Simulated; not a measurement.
# How Li(100) screens a field

Wanted: the response of a Li(100) slab to a perpendicular field.

Method: plane-wave DFT, PBE, built-in PAW, in the first sound run; inputs show where later runs differ.

## 1. Set-up

The cell holds 5 atoms: 5 Li. Cell: a = 3.490 Å, b = 3.490 Å, c = 24.980 Å, α = 90.0°, β = 90.0°, γ = 90.0°. Vacuum lies along c.

## 2. Atoms held, field 0

A sawtooth potential applies the field, turning back in the middle of the vacuum. With the dipole correction the typed value is the field outside the slab. The induced dipole is small, so the SCF threshold is tight.

input.yaml reads:

```yaml
crystal:
  lattice:
    - [3.49, 0.0, 0.0]
    - [0.0, 3.49, 0.0]
    - [0.0, 0.0, 24.98]
  atoms:
    - { symbol: Li, position: [0.0, 0.0, 0.3602882306] }
    - { symbol: Li, position: [0.5, 0.5, 0.4301441153] }
    - { symbol: Li, position: [0.0, 0.0, 0.5] }
    - { symbol: Li, position: [0.5, 0.5, 0.5698558847] }
    - { symbol: Li, position: [0.0, 0.0, 0.6397117694] }
kpoints:
  mp_grid: { grid: [14, 14, 1] }
hamiltonian:
  xc: pbe
scf:
  occupations: { method: fermi_dirac, width: 0.1 }
  convergence: { dr2_threshold: 1.0e-10 }
efield:
  axis: 3
  dipole_correction: true
  ramp_position: 0.97
  ramp_width: 0.06
  amplitude: 0
output:
  forces: true
  write_potential: true
  write_density: true
  volumetric_format: npy
```

Launch:

```sh
$ dft run input.yaml --threads 2 --pin off --max-ram 3072MiB --backend cpu --events-out ev --progress --plain --runs-dir out
```

Numbers of over 12 decimals in the logs are rounded to 6 here.

What it wrote:

```text
Engine: dft, aarch64-unknown-linux-gnu
Pseudopotentials: kind: paw
Pseudopotential: Li, paw, valence charge 3, recommended cutoff 420 eV (normal), Li.paw
Functional definition: PBE
  parameter kappa = 0.804
  parameter beta = 0.066725
  exchange = pbe_x(kappa = kappa, mu = beta*pi^2/3)
  correlation = pbe_c(beta = beta)
Crystal: 5 atoms, lattice volume = 304.259 Å³
Basis set: ecut = 420 eV, 5903 PW (Γ), exchange–correlation on 48×48×360 points (8 copies of the dense FFT grid, shifted against one another)
Bands: 13, of which v1, the nominal top of the filled ones, is band 8 counted from 1 (7 counted from 0)
Symmetry: 8 space group operations
k-points: 36 of 196
Non-local potential: Li, projectors of the file, l = 0: 3, l = 1: 2, l = 2: 1
PAW form: soft (Blöchl's): semilocal exchange-correlation on the pseudo side does not see the compensation charge
PAW one-centre angular grid: Li, 110 points (default); XC on 64 Gauss nodes
Initial density: superposition of atomic densities (neutral atoms: chi_scale 0, normalization atom), corrected by the library's trained network
Initial wavefunctions: pseudopotential atomic-orbital guess
Functional: x = pbe(κ = 0.804, μ = 0.219515), c = pbe(β = 0.066725)
SCF iter   1: F=—  HF=-1022.759671 eV  |F-HF|=—  |Δ(HF+E_count)|=         —  Δρ=4.91e-4  dr2=6.73e-3  ethr=1.77e-3  p=0.000 e·Å  D=5.80e-15 V/Å  ΔV_dip=-0.00 eV  dr2_dipole=5.26e-11  V_vac-E_F(+/−)=2.88/2.88 eV  ⟨swp⟩=7.7  Hψ=3438  notcnv=0
efield: sawtooth ramp at fractional position 0.9700 (set: `efield.ramp_position`, or a place that a band, a saddle search or an elastic batch's reference lends), width 0.0600; the density the first Hamiltonian is built on has a dipole p = 0.000 e·Å; the dipole correction subtracts the counter field D = 5.80e-15 V/Å, which shifts the + side's vacuum level by -0.00 eV against the − side's; the planar-averaged density in the ramp window peaks in size at 7.9e-6 e/Å³
preconditioner: auto → LDOS  [metal: Δε(μ)=0.019 eV  Ē_g=3.334 eV  σ=0.100 eV  W_gap=0.05  n_scr=12 (ndim 8)  ℏωp=4.8 eV  f_vac=0.528  D(μ)=2.77/eV (n_scr^D=10)  β→1.0]
SCF iter   2: F=—  HF=-1022.758713 eV  |F-HF|=—  |Δ(HF+E_count)|=   9.58e-4  Δρ=1.61e-4  dr2=1.40e-4  ethr=4.49e-5  p=-0.000 e·Å  D=-2.15e-6 V/Å  ΔV_dip=0.00 eV  dr2_dipole=9.44e-10  V_vac-E_F(+/−)=2.97/2.97 eV  ⟨swp⟩=1.4  Hψ=787  notcnv=0
SCF iter   3: F=—  HF=-1022.758814 eV  |F-HF|=—  |Δ(HF+E_count)|=   1.01e-4  Δρ=4.40e-5  dr2=1.03e-5  ethr=9.33e-7  p=-0.000 e·Å  D=-5.65e-7 V/Å  ΔV_dip=0.00 eV  dr2_dipole=1.76e-9  V_vac-E_F(+/−)=2.96/2.96 eV  ⟨swp⟩=2.1  Hψ=588  notcnv=0
SCF iter   4: F=—  HF=-1022.758768 eV  |F-HF|=—  |Δ(HF+E_count)|=   4.66e-5  Δρ=5.78e-6  dr2=2.65e-7  ethr=6.87e-8  p=0.000 e·Å  D=6.16e-8 V/Å  ΔV_dip=-0.00 eV  dr2_dipole=1.97e-10  V_vac-E_F(+/−)=2.96/2.96 eV  ⟨swp⟩=1.9  Hψ=561  notcnv=0
SCF iter   5: F=—  HF=-1022.758769 eV  |F-HF|=—  |Δ(HF+E_count)|=   1.59e-6  Δρ=9.70e-7  dr2=1.28e-8  ethr=1.76e-9  p=-0.000 e·Å  D=-7.01e-8 V/Å  ΔV_dip=0.00 eV  dr2_dipole=3.95e-12  V_vac-E_F(+/−)=2.96/2.96 eV  ⟨swp⟩=2.1  Hψ=571  notcnv=0
SCF iter   6: F=—  HF=-1022.758769 eV  |F-HF|=—  |Δ(HF+E_count)|=   9.52e-9  Δρ=2.92e-7  dr2=1.51e-9  ethr=8.53e-11  p=-0.000 e·Å  D=-1.93e-8 V/Å  ΔV_dip=0.00 eV  dr2_dipole=1.47e-15  V_vac-E_F(+/−)=2.96/2.96 eV  ⟨swp⟩=1.9  Hψ=561  notcnv=0
SCF iter   7: F=-1022.758769 eV  HF=-1022.758769 eV  |F-HF|=6.33e-11  |Δ(HF+E_count)|=   1.20e-9  Δρ=7.58e-8  dr2=4.58e-11  ethr=1.00e-12  p=-0.000 e·Å  D=-4.50e-9 V/Å  ΔV_dip=0.00 eV  dr2_dipole=4.56e-15  V_vac-E_F(+/−)=2.96/2.96 eV  ⟨swp⟩=5.7  Hψ=2298  notcnv=0
SCF 1 converged in 7 iterations: F = -1022.758769 eV  dr2 = 4.58e-11
  greatest PAW one-centre occupation: 1.000 electrons in one spin orbital (limit 2), on the Li atom at site 0 (counted from 0), in its partial waves of l = 0
WARN: The output density's exchange-correlation potential varies sharply where the density is thin. Do not read a vacuum level from v_tot or v_xc, or from such a field of the output density. On a cell that repeats whose density bears no net charge and no dipole along the vacuum's axis use v_es (v_loc + v_h of the components); under efield.dipole_correction with no amplitude use v_es + v_field, which holds any externa [...]
SCF converged after 7 iterations
Free energy (F): -1022.758769 eV
Harris-Foulkes:  -1022.758769 eV  (|F-HF|=6.33e-11)
Internal energy: -1022.668715 eV  (E = F + TS)
E sigma→0 (E₀):  -1022.713742 eV
Entropy (-TS):   -0.090054 eV (-18.011 meV/atom)
Fermi energy:    -1.518991 eV
Dipole field:    D = -0.000000 V/Å  (p = -0.000000 e·Å, saw-weighted, corrected)
Work function:   Φ+ = 2.9629 eV   Φ− = 2.9629 eV
Levels:          The Fermi level and band energies are counted from a zero that moves with the ramp; work functions are not
--- Per-component energies (eV) ---
  E_band       = -497.866789
  E_kinetic    = 103.935974
  E_local      = -3646.439130  (includes V_loc(G=0)·N_el)
  E_nonlocal   = -166.437229
  E_hartree    = 1668.562801
  E_xc         = -48.916876
  E_vxc        = -62.922081  (∫ρ·V_xc dr)
  E_paw        = -104.969867  (= ΣΔE_a)
  E_vpaw       = -63.129754  (= ΣTr[D̂ρ^β])
  E_aug_tail   = 0.000077  (compensation charges beyond the density's cutoff)
  E_efield     = 0.000000  (sawtooth field / dipole correction)
  E_vefield    = 0.000000  (∫n·V_field dr)
  E_ewald      = 1171.595534
  E_smearing   = -0.090054  (= −TS)
  E_closure    = -0.000000  (closes the sum)
  Σ components = -1022.758769   (vs F -1022.758769, Δ=0.00e0)
--- Forces (eV/Å), atoms counted from 1 ---
  atom   1  Li     0.00000000     0.00000000    -0.00569894
  atom   2  Li     0.00000000     0.00000000     0.07932493
  atom   3  Li     0.00000000     0.00000000     0.00000006
  atom   4  Li    -0.00000000     0.00000000    -0.07932490
  atom   5  Li    -0.00000000     0.00000000     0.00569888
  max |Σ_I F_I| component: 2.29e-8 eV/Å
--- Band table (eV; the first three rows and the last of 36) ---
  k-point 0: bands = [... 4 lower, -48.0857, -4.7897, -4.0550, -2.8705, -1.5915, -0.3406, 0.9731, 1.3127, ... 1 higher]
  k-point 1: bands = [... 4 lower, -48.0858, -4.7421, -4.0072, -2.8219, -1.5410, -0.2889, 1.0242, 1.3720, ... 1 higher]
  k-point 2: bands = [... 4 lower, -48.0862, -4.5992, -3.8640, -2.6773, -1.3931, -0.1410, 1.1657, 1.5370, ... 1 higher]
  k-point 35: bands = [... 4 lower, -48.0865, -0.9678, -0.9678, -0.0535, -0.0535, 1.5204, 1.5204, 1.5415, ... 1 higher]
```

The job ended after 13 s (2 threads of Arm Neoverse N1, shared host; peak memory 0.46 GiB).

This step gave:

| Quantity | Value |
| --- | --- |
| energy at zero smearing | -1022.7137 eV |
| work function, upper face | 2.963 eV |
| dipole along the normal | -1.31e-7 e·Å |

Running mean over 1.745 Å of the planar mean; the ramp of the sawtooth is left out. Table of electron's electrostatic potential energy less the Fermi level by z:

```tsv
z (Å)	electron's electrostatic potential energy less the Fermi level (eV)
3.5	2.96
4.0	2.96
4.5	2.96
5.0	2.95
5.5	2.94
6.0	2.90
6.5	2.81
7.0	2.60
7.5	2.12
8.0	1.02
8.5	-0.265
9.0	-0.774
9.5	-0.792
10.0	-0.692
10.5	-0.622
11.0	-0.601
11.5	-0.600
12.0	-0.598
12.5	-0.595
13.0	-0.598
13.5	-0.600
14.0	-0.601
14.5	-0.623
15.0	-0.696
15.5	-0.795
16.0	-0.766
16.5	-0.229
17.0	1.07
17.5	2.14
18.0	2.61
18.5	2.82
19.0	2.91
19.5	2.94
20.0	2.95
20.5	2.96
21.0	2.96
21.5	2.96
```

Force by atom:

```tsv
atom	x (eV/Å)	y (eV/Å)	z (eV/Å)	size
Li1	0.0000	0.0000	-0.0057	0.0057
Li2	0.0000	0.0000	0.0793	0.0793
Li3	0.0000	0.0000	0.0000	0.0000
Li4	0.0000	0.0000	-0.0793	0.0793
Li5	0.0000	0.0000	0.0057	0.0057
```

The work function of the upper face is 2.96 eV.

## 3. Atoms held, field 0.03 V/Å

input.yaml, as its differences from that of step 2:

```diff
@@ -23,3 +23,3 @@
   ramp_width: 0.06
-  amplitude: 0
+  amplitude: 0.03
 output:
```

What it wrote:

```text
[...]
Crystal: 5 atoms, lattice volume = 304.259 Å³
Basis set: ecut = 420 eV, 5903 PW (Γ), exchange–correlation on 48×48×360 points (8 copies of the dense FFT grid, shifted against one another)
Bands: 13, of which v1, the nominal top of the filled ones, is band 8 counted from 1 (7 counted from 0)
Symmetry: 8 space group operations
k-points: 36 of 196
[...]
k-point 0: bands = [... 4 lower, -48.0859, -4.7900, -4.0552, -2.8707, -1.5918, -0.3411, 0.9640, 1.3109, ... 1 higher]
  k-point 1: bands = [... 4 lower, -48.0860, -4.7423, -4.0074, -2.8221, -1.5413, -0.2894, 1.0155, 1.3698, ... 1 higher]
  k-point 2: bands = [... 4 lower, -48.0863, -4.5994, -3.8642, -2.6775, -1.3933, -0.1415, 1.1583, 1.5337, ... 1 higher]
  k-point 35: bands = [... 4 lower, -48.0866, -0.9680, -0.9680, -0.0537, -0.0537, 1.5202, 1.5202, 1.5413, ... 1 higher]
[key lines of the parts left out:]
SCF converged after 11 iterations
Free energy (F): -1022.759101 eV
Fermi energy:    -1.519202 eV
Dipole field:    D = 0.013157 V/Å  (p = 0.022123 e·Å, saw-weighted, corrected)
```

Run time: 16 s. Hardware: 2 threads; peak memory 0.44 GiB; 31 s of CPU time.

The dipole is 0.0221 e·Å.

## 4. Atoms held, field -0.03 V/Å

input.yaml, as its differences from that of step 3:

```diff
@@ -23,3 +23,3 @@
   ramp_width: 0.06
-  amplitude: 0.03
+  amplitude: -0.03
 output:
```

What it wrote:

```text
[...]
Crystal: 5 atoms, lattice volume = 304.259 Å³
Basis set: ecut = 420 eV, 5903 PW (Γ), exchange–correlation on 48×48×360 points (8 copies of the dense FFT grid, shifted against one another)
Bands: 13, of which v1, the nominal top of the filled ones, is band 8 counted from 1 (7 counted from 0)
Symmetry: 8 space group operations
k-points: 36 of 196
[...]
k-point 0: bands = [... 4 lower, -48.0859, -4.7900, -4.0552, -2.8707, -1.5918, -0.3411, 0.9640, 1.3109, ... 1 higher]
  k-point 1: bands = [... 4 lower, -48.0860, -4.7423, -4.0074, -2.8221, -1.5413, -0.2894, 1.0155, 1.3698, ... 1 higher]
  k-point 2: bands = [... 4 lower, -48.0863, -4.5994, -3.8642, -2.6775, -1.3933, -0.1415, 1.1583, 1.5337, ... 1 higher]
  k-point 35: bands = [... 4 lower, -48.0866, -0.9680, -0.9680, -0.0537, -0.0537, 1.5202, 1.5202, 1.5413, ... 1 higher]
[key lines of the parts left out:]
SCF converged after 11 iterations
Free energy (F): -1022.759101 eV
Fermi energy:    -1.519201 eV
Dipole field:    D = -0.013157 V/Å  (p = -0.022123 e·Å, saw-weighted, corrected)
```

Wall time 16 s (2 threads); peak memory 0.44 GiB.

The dipole is -0.0221 e·Å.

## 5. Atoms held, field 0.1 V/Å

input.yaml, as its differences from that of step 4:

```diff
@@ -23,3 +23,3 @@
   ramp_width: 0.06
-  amplitude: -0.03
+  amplitude: 0.1
 output:
```

What it wrote:

```text
[...]
Crystal: 5 atoms, lattice volume = 304.259 Å³
Basis set: ecut = 420 eV, 5903 PW (Γ), exchange–correlation on 48×48×360 points (8 copies of the dense FFT grid, shifted against one another)
Bands: 13, of which v1, the nominal top of the filled ones, is band 8 counted from 1 (7 counted from 0)
Symmetry: 8 space group operations
k-points: 36 of 196
[...]
k-point 0: bands = [... 4 lower, -48.0879, -4.7922, -4.0574, -2.8729, -1.5946, -0.3464, 0.8767, 1.2952, ... 1 higher]
  k-point 1: bands = [... 4 lower, -48.0880, -4.7446, -4.0096, -2.8243, -1.5441, -0.2946, 0.9310, 1.3509, ... 1 higher]
  k-point 2: bands = [... 4 lower, -48.0882, -4.6016, -3.8663, -2.6797, -1.3961, -0.1465, 1.0835, 1.5060, ... 1 higher]
  k-point 35: bands = [... 4 lower, -48.0882, -0.9702, -0.9702, -0.0559, -0.0559, 1.5182, 1.5182, 1.5391, ... 1 higher]
[key lines of the parts left out:]
SCF converged after 11 iterations
Free energy (F): -1022.762457 eV
Fermi energy:    -1.521453 eV
Dipole field:    D = 0.043873 V/Å  (p = 0.073770 e·Å, saw-weighted, corrected)
```

It took 16 s on 2 threads; peak memory 0.44 GiB; 31 s of CPU time.

The dipole is 0.0738 e·Å.

## 6. Single point, field -0.1 V/Å

input.yaml, as its differences from that of step 5:

```diff
@@ -23,3 +23,3 @@
   ramp_width: 0.06
-  amplitude: 0.1
+  amplitude: -0.1
 output:
```

What it wrote:

```text
[...]
Crystal: 5 atoms, lattice volume = 304.259 Å³
Basis set: ecut = 420 eV, 5903 PW (Γ), exchange–correlation on 48×48×360 points (8 copies of the dense FFT grid, shifted against one another)
Bands: 13, of which v1, the nominal top of the filled ones, is band 8 counted from 1 (7 counted from 0)
Symmetry: 8 space group operations
k-points: 36 of 196
[...]
k-point 0: bands = [... 4 lower, -48.0879, -4.7922, -4.0574, -2.8729, -1.5946, -0.3464, 0.8767, 1.2952, ... 1 higher]
  k-point 1: bands = [... 4 lower, -48.0880, -4.7446, -4.0096, -2.8243, -1.5441, -0.2946, 0.9310, 1.3509, ... 1 higher]
  k-point 2: bands = [... 4 lower, -48.0882, -4.6016, -3.8663, -2.6797, -1.3961, -0.1465, 1.0835, 1.5060, ... 1 higher]
  k-point 35: bands = [... 4 lower, -48.0882, -0.9702, -0.9702, -0.0559, -0.0559, 1.5182, 1.5182, 1.5391, ... 1 higher]
[key lines of the parts left out:]
SCF converged after 11 iterations
Free energy (F): -1022.762457 eV
Fermi energy:    -1.521453 eV
Dipole field:    D = -0.043873 V/Å  (p = -0.073770 e·Å, saw-weighted, corrected)
```

Run time: 16 s. Hardware: 2 threads; peak memory 0.44 GiB.

The dipole is -0.0738 e·Å.

## 7. Atoms held, field 0.15 V/Å

input.yaml, as its differences from that of step 6:

```diff
@@ -23,3 +23,3 @@
   ramp_width: 0.06
-  amplitude: -0.1
+  amplitude: 0.15
 output:
@@ -29 +29,2 @@
   volumetric_format: npy
+  elf: true
```

What it wrote:

```text
[...]
Crystal: 5 atoms, lattice volume = 304.259 Å³
Basis set: ecut = 420 eV, 5903 PW (Γ), exchange–correlation on 48×48×360 points (8 copies of the dense FFT grid, shifted against one another)
Bands: 13, of which v1, the nominal top of the filled ones, is band 8 counted from 1 (7 counted from 0)
Symmetry: 8 space group operations
k-points: 36 of 196
[...]
k-point 0: bands = [... 4 lower, -48.0907, -4.7952, -4.0603, -2.8759, -1.5985, -0.3540, 0.7684, 1.2765, ... 1 higher]
  k-point 1: bands = [... 4 lower, -48.0908, -4.7476, -4.0126, -2.8273, -1.5479, -0.3021, 0.8247, 1.3298, ... 1 higher]
  k-point 2: bands = [... 4 lower, -48.0910, -4.6046, -3.8693, -2.6827, -1.3998, -0.1537, 0.9855, 1.4774, ... 1 higher]
  k-point 35: bands = [... 4 lower, -48.0907, -0.9733, -0.9733, -0.0589, -0.0589, 1.5153, 1.5153, 1.5360, ... 1 higher]
[key lines of the parts left out:]
SCF converged after 11 iterations
Free energy (F): -1022.767069 eV
Fermi energy:    -1.524573 eV
Dipole field:    D = 0.065845 V/Å  (p = 0.110714 e·Å, saw-weighted, corrected)
```

It took 16 s on 2 threads; peak memory 0.45 GiB.

Running mean over 1.745 Å of the planar mean, with the applied field; the ramp of the sawtooth is left out. The electron's electrostatic potential energy less the Fermi level by z:

z (Å), electron's electrostatic potential energy less the Fermi level (eV) and a bar from the least value:
```
      3.5       2.45 #######################
      4.0       2.52 #######################
      4.5       2.59 ########################
      5.0       2.66 ########################
      5.5       2.72 #########################
      6.0       2.75 #########################
      6.5       2.72 #########################
      7.0       2.55 #######################
      7.5       2.11 ####################
      8.0       1.03 #############
      8.5      -0.25 ####
      9.0      -0.76 
      9.5      -0.79 
     10.0      -0.69 #
     10.5      -0.62 #
     11.0      -0.60 #
     11.5      -0.60 #
     12.0      -0.60 #
     12.5      -0.60 #
     13.0      -0.60 #
     13.5      -0.60 #
     14.0      -0.60 #
     14.5      -0.62 #
     15.0      -0.69 #
     15.5      -0.80 
     16.0      -0.78 
     16.5      -0.24 ####
     17.0       1.07 #############
     17.5       2.16 #####################
     18.0       2.67 ########################
     18.5       2.93 ##########################
     19.0       3.08 ###########################
     19.5       3.19 ############################
     20.0       3.27 ############################
     20.5       3.35 #############################
     21.0       3.43 #############################
     21.5       3.50 ##############################
```

The dipole is 0.111 e·Å.

## 8. The response

This step: plane-wave DFT, PBE, built-in PAW; screening of a field by a metal slab.

The dipoles give the slope, and the difference of two potentials shows where the field is screened.

Numbers from this step:

```yaml
equivalent_conductor_thickness_p_eps_0ae: 10.96 Å
distance_between_the_outer_atoms: 6.980 Å
image_plane_upper_face: 1.740 Å
induced_electrons_on_the_upper_face_over_eps_0e: -1.045
image_plane_lower_face: 1.740 Å
induced_electrons_on_the_lower_face_over_eps_0e: 1.045
```

Table of dipole of the cell by applied field:

```tsv
applied field (V/Å)	dipole of the cell (e·Å)
-0.100	-0.0738
-0.030	-0.0221
0.000	-1.3e-7
0.030	0.0221
0.100	0.0738
0.150	0.111
```

Local field over the applied field, running mean. From the potentials at -0.03 and 0.03 V/Å; running mean over 1.745 Å. Local field over applied field against z:

z (Å), local field over applied field and a bar from the least value:
```
      4.5      0.984 ##############################
      5.0      0.968 ##############################
      5.5      0.935 #############################
      6.0      0.875 ###########################
      6.5      0.770 ########################
      7.0      0.607 ###################
      7.5      0.395 ##############
      8.0      0.173 #######
      8.5     -0.003 ##
      9.0     -0.089 
      9.5     -0.083 
     10.0     -0.031 ##
     10.5      0.019 ###
     11.0      0.033 ###
     11.5      0.013 ###
     12.0     -0.015 ##
     12.5     -0.028 ##
     13.0     -0.014 ##
     13.5      0.015 ###
     14.0      0.033 ###
     14.5      0.017 ###
     15.0     -0.033 ##
     15.5     -0.085 
     16.0     -0.087 
     16.5      0.002 ###
     17.0      0.181 ########
     17.5      0.404 ##############
     18.0      0.615 ####################
     18.5      0.775 ########################
     19.0      0.878 ###########################
     19.5      0.937 #############################
     20.0      0.968 ##############################
     20.5      0.985 ##############################
```

Electrons, planar mean, per unit field. Induced electron density against z:

```tsv
z (Å)	induced electron density (e/Å³ per V/Å)
4.5	1.0e-4
5.0	2.0e-4
5.5	4.0e-4
6.0	7.5e-4
6.5	0.00136
7.0	0.00220
7.5	0.00288
8.0	0.00282
8.5	0.00169
9.0	1.7e-4
9.5	-8.6e-4
10.0	-0.00103
10.5	-3.9e-4
11.0	1.9e-4
11.5	5.6e-4
12.0	4.0e-4
12.5	-7.2e-6
13.0	-4.2e-4
13.5	-5.5e-4
14.0	-1.7e-4
14.5	4.2e-4
15.0	0.00104
15.5	8.3e-4
16.0	-2.2e-4
16.5	-0.00176
17.0	-0.00284
17.5	-0.00287
18.0	-0.00217
18.5	-0.00133
19.0	-7.4e-4
19.5	-3.9e-4
20.0	-2.0e-4
20.5	-9.8e-5
```

By hand: between -0.03 and 0.03 V/Å the dipole changes by 0.04425 e·Å, a slope of 0.7374 e·Å²/V. A perfect conductor of thickness t has p = ε₀AEt, so t = 180.95 × 0.7374 / 12.180 = 10.96 Å (e/ε₀ = 180.95 V·Å, A in Å²). Less the 6.98 Å between the outer atoms, and halved, that puts each image plane 1.99 Å out.

The induced dipole is that of a conductor 10.96 Å thick.

(Part 1 of 2 ends here.)

[Logs are printed without paths, hosts, clocks, repeated set-up lines and the standing remarks that a program may print on its own settings, such as how far it seeks lower states.]

[Hosts, paths, dates, database ids (printed as entryN), source tags and the programs' standing remarks are cut or masked in the printed files.]

[Maps of the electrostatic potential energy from the program leave out the sawtooth potential of an applied field or a dipole correction, so their vacuum need not be flat; planar profiles and work functions include it.]
